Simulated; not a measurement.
# Simulated STM of Rh(110)-(1x2)-Pb surface alloy

Aim: Tersoff-Hamann images and vacuum spectra of Rh(110)-(1x2)-Pb surface alloy.

Program: an electronic-structure code. Level of theory: plane-wave DFT, PBE, built-in PAW, in the first sound run; inputs show where later runs differ. Results are calculated unless marked as measured.

**1. The structure**

The cell holds 10 atoms: 9 Rh and 1 Pb. Its edges and angles: a = 7.600 Å, b = 2.687 Å, c = 22.738 Å, α = 90.0°, β = 90.0°, γ = 90.0°. Vacuum lies along c.

**2. Relaxation**

The structure is relaxed first, because levels and dipoles at a surface follow the positions of the outer atoms.

The input, input.yaml:

```yaml
crystal:
  lattice:
    - [7.6, 0.0, 0.0]
    - [0.0, 2.6870057685, 0.0]
    - [0.0, 0.0, 22.738011537]
  atoms:
    - { symbol: Rh, position: [0.0, 0.0, 0.3738233656] }
    - { symbol: Rh, position: [0.5, 0.0, 0.3738233656] }
    - { symbol: Rh, position: [0.25, 0.5, 0.4329095738] }
    - { symbol: Rh, position: [0.75, 0.5, 0.4329095738] }
    - { symbol: Rh, position: [0.0, 0.0, 0.4919957821] }
    - { symbol: Rh, position: [0.5, 0.0, 0.4919957821] }
    - { symbol: Rh, position: [0.25, 0.5, 0.5510819903] }
    - { symbol: Rh, position: [0.75, 0.5, 0.5510819903] }
    - { symbol: Rh, position: [0.0, 0.0, 0.6101681985] }
    - { symbol: Pb, position: [0.5, 0.0, 0.6261766344] }
kpoints:
  mp_grid: { grid: [4, 10, 1] }
hamiltonian:
  xc: pbe
scf:
  occupations: { method: fermi_dirac, width: 0.1 }
  convergence: { dr2_threshold: 1.0e-08 }
efield:
  axis: 3
  dipole_correction: true
  ramp_position: 0.97
  ramp_width: 0.06
relax:
  f_tol: 0.015
  max_steps: 90
  constraints: [{ sites: [0, 1, 2, 3] }]
output:
  write_potential: true
  write_density: true
  volumetric_format: npy
```

Command:

```bash
> dft run input.yaml --threads 4 --pin off --max-ram 6144MiB --backend cpu --events-out ev --progress --plain --runs-dir out
```

Numbers of over 12 decimals in the logs are rounded to 6 here.

The log of the run:

```text
Engine: dft, x86_64-unknown-linux-gnu
Pseudopotentials: kind: paw
Pseudopotential: Rh, paw, valence charge 17, recommended cutoff 420 eV (normal), Rh.paw
Pseudopotential: Pb, paw, valence charge 14, recommended cutoff 420 eV (normal), Pb.paw
Functional definition: PBE
  parameter kappa = 0.804
  parameter beta = 0.066725
  exchange = pbe_x(kappa = kappa, mu = beta*pi^2/3)
  correlation = pbe_c(beta = beta)
Crystal: 10 atoms, lattice volume = 464.338 Å³
Basis set: ecut = 420 eV, 9119 PW (Γ), exchange–correlation on 108×36×320 points (8 copies of the dense FFT grid, shifted against one another)
Bands: 101, of which v1, the nominal top of the filled ones, is band 84 counted from 1 (83 counted from 0)
Symmetry: 4 space group operations
Space group: Pmm2 (ITA 25), of the structure as read, at distance tolerance 7.7e-5 Å
k-points: 18 of 40
Non-local potential: Rh, projectors of the file, l = 0: 3, l = 1: 2, l = 2: 2, l = 3: 1
Non-local potential: Pb, projectors of the file, l = 0: 2, l = 1: 2, l = 2: 2, l = 3: 2
PAW form: soft (Blöchl's): semilocal exchange-correlation on the pseudo side does not see the compensation charge
PAW one-centre angular grid: Rh, 590 points (default); XC on 64 Gauss nodes
PAW one-centre angular grid: Pb, 590 points (default); XC on 64 Gauss nodes
Initial density: superposition of atomic densities (neutral atoms: chi_scale 0, normalization atom), corrected by the library's trained network
Initial wavefunctions: pseudopotential atomic-orbital guess
Functional: x = pbe(κ = 0.804, μ = 0.219515), c = pbe(β = 0.066725)
SCF iter   1: F=—  HF=-69527.154525 eV  |F-HF|=—  |Δ(HF+E_count)|=         —  Δρ=1.35e-2  dr2=7.26e0  ethr=1.77e-3  p=0.087 e·Å  D=3.40e-2 V/Å  ΔV_dip=-0.77 eV  dr2_dipole=2.28e0  V_vac-E_F(+/−)=3.75/4.52 eV  ⟨swp⟩=8.7  Hψ=8680  notcnv=0  defer=24
efield: sawtooth ramp at fractional position 0.9700 (set: `efield.ramp_position`, or a place that a band, a saddle search or an elastic batch's reference lends), width 0.0600; the density the first Hamiltonian is built on has a dipole p = 0.087 e·Å; the dipole correction subtracts the counter field D = 3.40e-2 V/Å, which shifts the + side's vacuum level by -0.77 eV against the − side's; the planar-averaged density in the ramp window peaks in size at 1.9e-5 e/Å³
preconditioner: auto → LDOS  [metal: Δε(μ)=0.015 eV  Ē_g=6.853 eV  σ=0.100 eV  W_gap=0.04  n_scr=68 (ndim 8)  ℏωp=16.8 eV  f_vac=0.614  D(μ)=17.23/eV (n_scr^D=130)  β→1.0]
SCF iter   2: F=—  HF=-69527.051056 eV  |F-HF|=—  |Δ(HF+E_count)|=   1.03e-1  Δρ=4.57e-3  dr2=8.14e-2  ethr=1.77e-3  p=0.049 e·Å  D=1.92e-2 V/Å  ΔV_dip=-0.44 eV  dr2_dipole=1.08e-2  V_vac-E_F(+/−)=4.17/4.61 eV  ⟨swp⟩=2.2  Hψ=2188  notcnv=0  defer=46
SCF iter   3: F=—  HF=-69527.056120 eV  |F-HF|=—  |Δ(HF+E_count)|=   5.06e-3  Δρ=2.44e-3  dr2=5.61e-2  ethr=4.87e-5  p=0.058 e·Å  D=2.27e-2 V/Å  ΔV_dip=-0.52 eV  dr2_dipole=1.12e-2  V_vac-E_F(+/−)=4.09/4.61 eV  ⟨swp⟩=2.2  Hψ=2952  notcnv=0  defer=48
SCF iter   4: F=—  HF=-69527.052689 eV  |F-HF|=—  |Δ(HF+E_count)|=   3.43e-3  Δρ=7.80e-4  dr2=8.34e-3  ethr=3.36e-5  p=0.058 e·Å  D=2.26e-2 V/Å  ΔV_dip=-0.51 eV  dr2_dipole=2.18e-3  V_vac-E_F(+/−)=4.11/4.62 eV  ⟨swp⟩=1.4  Hψ=1780  notcnv=0  defer=48
SCF iter   5: F=—  HF=-69527.052757 eV  |F-HF|=—  |Δ(HF+E_count)|=   6.81e-5  Δρ=1.89e-4  dr2=4.62e-4  ethr=4.99e-6  p=0.057 e·Å  D=2.23e-2 V/Å  ΔV_dip=-0.51 eV  dr2_dipole=2.85e-5  V_vac-E_F(+/−)=4.12/4.62 eV  ⟨swp⟩=1.4  Hψ=1898  notcnv=0  defer=48
SCF iter   6: F=—  HF=-69527.052770 eV  |F-HF|=—  |Δ(HF+E_count)|=   1.28e-5  Δρ=6.07e-5  dr2=2.48e-5  ethr=2.77e-7  p=0.057 e·Å  D=2.24e-2 V/Å  ΔV_dip=-0.51 eV  dr2_dipole=7.60e-8  V_vac-E_F(+/−)=4.12/4.63 eV  ⟨swp⟩=1.9  Hψ=2519  notcnv=0  defer=48
SCF iter   7: F=—  HF=-69527.052554 eV  |F-HF|=—  |Δ(HF+E_count)|=   2.16e-4  Δρ=1.93e-5  dr2=3.51e-6  ethr=1.49e-8  p=0.057 e·Å  D=2.24e-2 V/Å  ΔV_dip=-0.51 eV  dr2_dipole=2.52e-7  V_vac-E_F(+/−)=4.12/4.63 eV  ⟨swp⟩=2.1  Hψ=2742  notcnv=0  defer=48
SCF iter   8: F=—  HF=-69527.052987 eV  |F-HF|=—  |Δ(HF+E_count)|=   4.33e-4  Δρ=8.53e-6  dr2=5.56e-7  ethr=2.10e-9  p=0.057 e·Å  D=2.24e-2 V/Å  ΔV_dip=-0.51 eV  dr2_dipole=7.32e-9  V_vac-E_F(+/−)=4.12/4.63 eV  ⟨swp⟩=2.0  Hψ=2615  notcnv=0  defer=46
SCF iter   9: F=—  HF=-69527.052988 eV  |F-HF|=—  |Δ(HF+E_count)|=   4.98e-7  Δρ=3.27e-6  dr2=1.37e-7  ethr=3.33e-10  p=0.057 e·Å  D=2.24e-2 V/Å  ΔV_dip=-0.51 eV  dr2_dipole=6.48e-10  V_vac-E_F(+/−)=4.12/4.63 eV  ⟨swp⟩=2.4  Hψ=2827  notcnv=0  defer=46
SCF iter  10: F=—  HF=-69527.052988 eV  |F-HF|=—  |Δ(HF+E_count)|=   1.65e-7  Δρ=1.32e-6  dr2=1.89e-8  ethr=8.18e-11  p=0.057 e·Å  D=2.24e-2 V/Å  ΔV_dip=-0.51 eV  dr2_dipole=4.42e-10  V_vac-E_F(+/−)=4.12/4.63 eV  ⟨swp⟩=2.1  Hψ=2510  notcnv=0  defer=46
SCF iter  11: F=-69527.052988 eV  HF=-69527.052988 eV  |F-HF|=2.90e-8  |Δ(HF+E_count)|=   1.08e-7  Δρ=5.34e-7  dr2=2.26e-9  ethr=5.99e-12  p=0.057 e·Å  D=2.24e-2 V/Å  ΔV_dip=-0.51 eV  dr2_dipole=2.09e-10  V_vac-E_F(+/−)=4.12/4.63 eV  ⟨swp⟩=9.4  Hψ=12346  notcnv=0
SCF 1 converged in 11 iterations: F = -69527.052988 eV  dr2 = 2.26e-9
  greatest PAW one-centre occupation: 1.000 electrons in one spin orbital (limit 2), on the Rh atom at site 4 (counted from 0), in its partial waves of l = 0
relax step   1: F+E_penalty+E_count = -69527.05298824 eV  Δ(F+E_penalty+E_count) = +0.000e0 eV  max|allowed force component| = 7.158e-1 eV/Å  Δτ_max = 0.0000 Å  (11 SCF iters, accepted)
Initial density: handed on by an earlier stage of this run
Initial wavefunctions: those handed on with the density
iter 1 solved again at ethr=6.70e-4 eV; its pass at ethr=3.10e-3 eV (dr2=1.12e0 eV) is discarded
SCF iter   1: F=—  HF=-69527.168376 eV  |F-HF|=—  |Δ(HF+E_count)|=         —  Δρ=9.16e-3  dr2=1.11e0  ethr=6.70e-4  p=0.057 e·Å  D=2.24e-2 V/Å  ΔV_dip=-0.51 eV  dr2_dipole=2.25e-1  V_vac-E_F(+/−)=4.09/4.60 eV  ⟨swp⟩=1.3  Hψ=7720  notcnv=0  defer=35
efield: sawtooth ramp at fractional position 0.9700 (set: `efield.ramp_position`, or a place that a band, a saddle search or an elastic batch's reference lends), width 0.0600; the density the first Hamiltonian is built on has a dipole p = 0.057 e·Å; the dipole correction subtracts the counter field D = 2.24e-2 V/Å, which shifts the + side's vacuum level by -0.51 eV against the − side's; the planar-averaged density in the ramp window peaks in size at 7.2e-6 e/Å³
preconditioner: auto → LDOS  [metal: Δε(μ)=0.001 eV  Ē_g=6.853 eV  σ=0.100 eV  W_gap=0.00  n_scr=68 (ndim 8)  ℏωp=16.8 eV  f_vac=0.611  D(μ)=16.75/eV (n_scr^D=126)  β→1.0]
[...]
SCF iter   7: F=—  HF=-69527.159888 eV  |F-HF|=—  |Δ(HF+E_count)|=   4.35e-4  Δρ=8.94e-6  dr2=4.13e-7  ethr=3.37e-9  p=0.056 e·Å  D=2.18e-2 V/Å  ΔV_dip=-0.50 eV  dr2_dipole=1.57e-8  V_vac-E_F(+/−)=4.08/4.57 eV  ⟨swp⟩=2.1  Hψ=2554  notcnv=0  defer=49
SCF iter   8: F=—  HF=-69527.159889 eV  |F-HF|=—  |Δ(HF+E_count)|=   1.94e-6  Δρ=3.09e-6  dr2=5.29e-8  ethr=2.47e-10  p=0.056 e·Å  D=2.18e-2 V/Å  ΔV_dip=-0.50 eV  dr2_dipole=1.53e-9  V_vac-E_F(+/−)=4.08/4.57 eV  ⟨swp⟩=2.1  Hψ=2572  notcnv=0  defer=49
SCF iter   9: F=-69527.159890 eV  HF=-69527.159890 eV  |F-HF|=5.03e-8  |Δ(HF+E_count)|=   4.69e-7  Δρ=9.92e-7  dr2=6.66e-9  ethr=5.99e-12  p=0.056 e·Å  D=2.18e-2 V/Å  ΔV_dip=-0.50 eV  dr2_dipole=1.89e-10  V_vac-E_F(+/−)=4.08/4.57 eV  ⟨swp⟩=9.9  Hψ=13025  notcnv=0
SCF 3 converged in 9 iterations: F = -69527.159890 eV  dr2 = 6.66e-9
relax step   3: F+E_penalty+E_count = -69527.15988998 eV  Δ(F+E_penalty+E_count) = -2.058e-2 eV  max|allowed force component| = 7.716e-2 eV/Å  Δτ_max = 0.0610 Å  (9 SCF iters, accepted)
SCF iter   1: F=—  HF=-69527.160591 eV  |F-HF|=—  |Δ(HF+E_count)|=         —  Δρ=6.70e-4  dr2=1.68e-3  ethr=2.66e-5  p=0.056 e·Å  D=2.18e-2 V/Å  ΔV_dip=-0.50 eV  dr2_dipole=1.57e-4  V_vac-E_F(+/−)=4.08/4.57 eV  ⟨swp⟩=2.1  Hψ=3229  notcnv=0  defer=48
efield: sawtooth ramp at fractional position 0.9700 (set: `efield.ramp_position`, or a place that a band, a saddle search or an elastic batch's reference lends), width 0.0600; the density the first Hamiltonian is built on has a dipole p = 0.056 e·Å; the dipole correction subtracts the counter field D = 2.18e-2 V/Å, which shifts the + side's vacuum level by -0.50 eV against the − side's; the planar-averaged density in the ramp window peaks in size at 6.9e-6 e/Å³
preconditioner: auto → LDOS  [metal: Δε(μ)=0.017 eV  Ē_g=6.871 eV  σ=0.100 eV  W_gap=0.04  n_scr=68 (ndim 8)  ℏωp=16.8 eV  f_vac=0.613  D(μ)=16.67/eV (n_scr^D=126)  β→1.0]
SCF iter   2: F=—  HF=-69527.160429 eV  |F-HF|=—  |Δ(HF+E_count)|=   1.62e-4  Δρ=2.87e-4  dr2=3.13e-4  ethr=1.01e-6  p=0.055 e·Å  D=2.12e-2 V/Å  ΔV_dip=-0.48 eV  dr2_dipole=9.77e-7  V_vac-E_F(+/−)=4.08/4.57 eV  ⟨swp⟩=2.0  Hψ=2898  notcnv=0  defer=48
SCF iter   3: F=—  HF=-69527.160434 eV  |F-HF|=—  |Δ(HF+E_count)|=   4.99e-6  Δρ=1.38e-4  dr2=1.08e-4  ethr=1.87e-7  p=0.055 e·Å  D=2.14e-2 V/Å  ΔV_dip=-0.49 eV  dr2_dipole=3.99e-7  V_vac-E_F(+/−)=4.08/4.57 eV  ⟨swp⟩=2.0  Hψ=2823  notcnv=0  defer=48
SCF iter   4: F=—  HF=-69527.160432 eV  |F-HF|=—  |Δ(HF+E_count)|=   2.48e-6  Δρ=5.60e-5  dr2=1.52e-5  ethr=6.45e-8  p=0.055 e·Å  D=2.14e-2 V/Å  ΔV_dip=-0.49 eV  dr2_dipole=1.80e-7  V_vac-E_F(+/−)=4.08/4.57 eV  ⟨swp⟩=2.0  Hψ=2482  notcnv=0  defer=48
SCF iter   5: F=—  HF=-69527.160185 eV  |F-HF|=—  |Δ(HF+E_count)|=   2.47e-4  Δρ=2.12e-5  dr2=3.89e-6  ethr=9.12e-9  p=0.055 e·Å  D=2.13e-2 V/Å  ΔV_dip=-0.49 eV  dr2_dipole=1.47e-9  V_vac-E_F(+/−)=4.08/4.57 eV  ⟨swp⟩=2.0  Hψ=2618  notcnv=0  defer=48
SCF iter   6: F=—  HF=-69527.160629 eV  |F-HF|=—  |Δ(HF+E_count)|=   4.44e-4  Δρ=7.64e-6  dr2=4.06e-7  ethr=2.33e-9  p=0.055 e·Å  D=2.13e-2 V/Å  ΔV_dip=-0.48 eV  dr2_dipole=8.57e-9  V_vac-E_F(+/−)=4.08/4.57 eV  ⟨swp⟩=2.0  Hψ=2578  notcnv=0  defer=48
SCF iter   7: F=—  HF=-69527.160630 eV  |F-HF|=—  |Δ(HF+E_count)|=   6.08e-7  Δρ=2.15e-6  dr2=3.65e-8  ethr=2.43e-10  p=0.055 e·Å  D=2.13e-2 V/Å  ΔV_dip=-0.48 eV  dr2_dipole=1.59e-9  V_vac-E_F(+/−)=4.08/4.57 eV  ⟨swp⟩=2.0  Hψ=2595  notcnv=0  defer=48
SCF iter   8: F=-69527.160630 eV  HF=-69527.160630 eV  |F-HF|=3.05e-8  |Δ(HF+E_count)|=   7.75e-8  Δρ=7.89e-7  dr2=7.51e-9  ethr=5.99e-12  p=0.055 e·Å  D=2.13e-2 V/Å  ΔV_dip=-0.48 eV  dr2_dipole=6.15e-10  V_vac-E_F(+/−)=4.08/4.57 eV  ⟨swp⟩=9.7  Hψ=12751  notcnv=0
SCF 4 converged in 8 iterations: F = -69527.160630 eV  dr2 = 7.51e-9
relax step   4: F+E_penalty+E_count = -69527.16062994 eV  Δ(F+E_penalty+E_count) = -7.400e-4 eV  max|allowed force component| = 1.333e-2 eV/Å  Δτ_max = 0.0071 Å  (8 SCF iters, accepted)
NSCF: frozen V_eff on 18 k-points
the band table was solved once a step of the walk had ended and its energy, with any forces and stress, was formed, with the checks that follow a solve (9646 applications of the Hamiltonian). They found nothing against the state; the energy, forces and stress were not computed again (output.eigenvalues in the input reference)
WARN: The output density's exchange-correlation potential varies sharply where the density is thin. Do not read a vacuum level from v_tot or v_xc, or from such a field of the output density. On a cell that repeats whose density bears no net charge and no dipole along the vacuum's axis use v_es (v_loc + v_h of the components); under efield.dipole_correction with no amplitude use v_es + v_field, which holds any externa [...]
SCF converged after 8 iterations
Free energy (F): -69527.160630 eV
Harris-Foulkes:  -69527.160630 eV  (|F-HF|=3.05e-8)
Internal energy: -69526.610431 eV  (E = F + TS)
E sigma→0 (E₀):  -69526.885531 eV
Entropy (-TS):   -0.550199 eV (-55.020 meV/atom)
Fermi energy:    3.729863 eV
Dipole field:    D = 0.021335 V/Å  (p = 0.054749 e·Å, saw-weighted, corrected)
Work function:   Φ+ = 4.0822 eV   Φ− = 4.5673 eV
Levels:          The Fermi level and band energies are counted from a zero that moves with the ramp; work functions are not
--- Per-component energies (eV) ---
  E_band       = -3696.133502
  E_kinetic    = 5445.835194
  E_local      = -245380.685834  (includes V_loc(G=0)·N_el)
  E_nonlocal   = 3553.979283
  E_hartree    = 119049.272455
  E_xc         = -2209.958093
  E_vxc        = -2628.623447  (∫ρ·V_xc dr)
  E_paw        = -42694.855640  (= ΣΔE_a)
  E_vpaw       = -2785.888004  (= ΣTr[D̂ρ^β])
  E_aug_tail   = 0.007817  (compensation charges beyond the density's cutoff)
  E_efield     = 0.000584  (sawtooth field / dipole correction)
  E_vefield    = 0.694899  (∫n·V_field dr)
  E_ewald      = 92709.793803
  E_smearing   = -0.550199  (= −TS)
  E_closure    = 0.000000  (closes the sum)
  Σ components = -69527.160630   (vs F -69527.160630, Δ=0.00e0)
--- Forces (eV/Å), atoms counted from 1 ---
  atom   1  Rh    -0.00000000     0.00000000     0.61448753
  atom   2  Rh    -0.00000000     0.00000000     0.70066820
  atom   3  Rh    -0.06472433     0.00000000    -0.65297306
  atom   4  Rh     0.06472433    -0.00000000    -0.65297306
  atom   5  Rh     0.00000000    -0.00000000    -0.00254392
  atom   6  Rh    -0.00000000    -0.00000000    -0.01332569
  atom   7  Rh    -0.00254396     0.00000000     0.00309621
  atom   8  Rh     0.00254396    -0.00000000     0.00309621
  atom   9  Rh    -0.00000000    -0.00000000    -0.00191932
  atom  10  Pb    -0.00000000    -0.00000000     0.00236205
  max |Σ_I F_I| component: 2.49e-5 eV/Å
--- Band table (eV; the first three rows and the last of 18) ---
  k-point 0: bands = [... 80 lower, 3.1141, 3.5768, 3.5891, 3.6013, 3.7727, 3.8748, 3.9142, 4.0413, ... 13 higher]
  k-point 1: bands = [... 80 lower, 3.1517, 3.2253, 3.4340, 3.4414, 3.6267, 3.6628, 3.7821, 3.8336, ... 13 higher]
  k-point 2: bands = [... 80 lower, 3.1702, 3.1747, 3.2352, 3.3946, 3.6285, 3.6841, 3.7917, 3.8625, ... 13 higher]
  k-point 17: bands = [... 80 lower, 3.8485, 3.9705, 4.1561, 4.2767, 4.4337, 4.5009, 4.5248, 4.6211, ... 13 higher]
--- Relaxed structure (4 steps of the walk, 4 accepted, 0 SCFs on fresh bases) ---
  F+E_penalty+E_count = -69527.16062994 eV   max|allowed force component| = 1.333e-2 eV/Å
  atoms:
    - { symbol: Rh, position: [0.0, 0.0, 0.3738233656] }
    - { symbol: Rh, position: [0.5, 0.0, 0.3738233656] }
    - { symbol: Rh, position: [0.25, 0.500000, 0.4329095738] }
    - { symbol: Rh, position: [0.75, 0.500000, 0.4329095738] }
    - { symbol: Rh, position: [0, 0, 0.489512] }
    - { symbol: Rh, position: [0.5, 0, 0.490798] }
    - { symbol: Rh, position: [0.251305, 0.500000, 0.553713] }
    - { symbol: Rh, position: [0.748695, 0.500000, 0.553713] }
    - { symbol: Rh, position: [0, 0, 0.606017] }
    - { symbol: Pb, position: [0.5, 0, 0.631948] }
```

It took 56 s on 4 threads of Intel Xeon Platinum 8488C (Sapphire Rapids), shared host; peak memory 1.6 GiB.

Relaxation path:

```tsv
step	energy less that of the first step (eV)	largest force component (eV/Å)
1	0.0000	0.7158
2	-0.0863	0.3298
3	-0.1069	0.0772
4	-0.1076	0.0133
```

The run keeps the 4 symmetry operations that it works with, so distortions that break them were not tested.

The atoms that moved most (Å):

```tsv
atom	dx	dy	dz	length
Pb10	0.000	0.000	0.131	0.131
Rh9	0.000	0.000	-0.094	0.094
Rh7	0.010	0.000	0.060	0.061
Rh8	-0.010	0.000	0.060	0.061
Rh5	0.000	0.000	-0.056	0.056
Rh6	0.000	0.000	-0.027	0.027
```

This step gave:

* energy at zero smearing: -69526.8855 eV
* work function, upper face: 4.082 eV
* work function, lower face: 4.567 eV
* dipole along the normal: 0.05475 e·Å
* step between the vacuum levels: -0.4851 eV

The relaxation took 4 steps and lowered the energy by 0.11 eV; the largest force on the free atoms ends at 0.013 eV/Å.

The work function of the upper face is 4.08 eV.

(Continued in part 2 of 3.)

[Logs are printed without paths, hosts, clocks, repeated set-up lines and the standing remarks that a program may print on its own settings, such as how far it seeks lower states.]

[Hosts, paths, dates, database ids (printed as entryN), source tags and the programs' standing remarks are cut or masked in the printed files.]
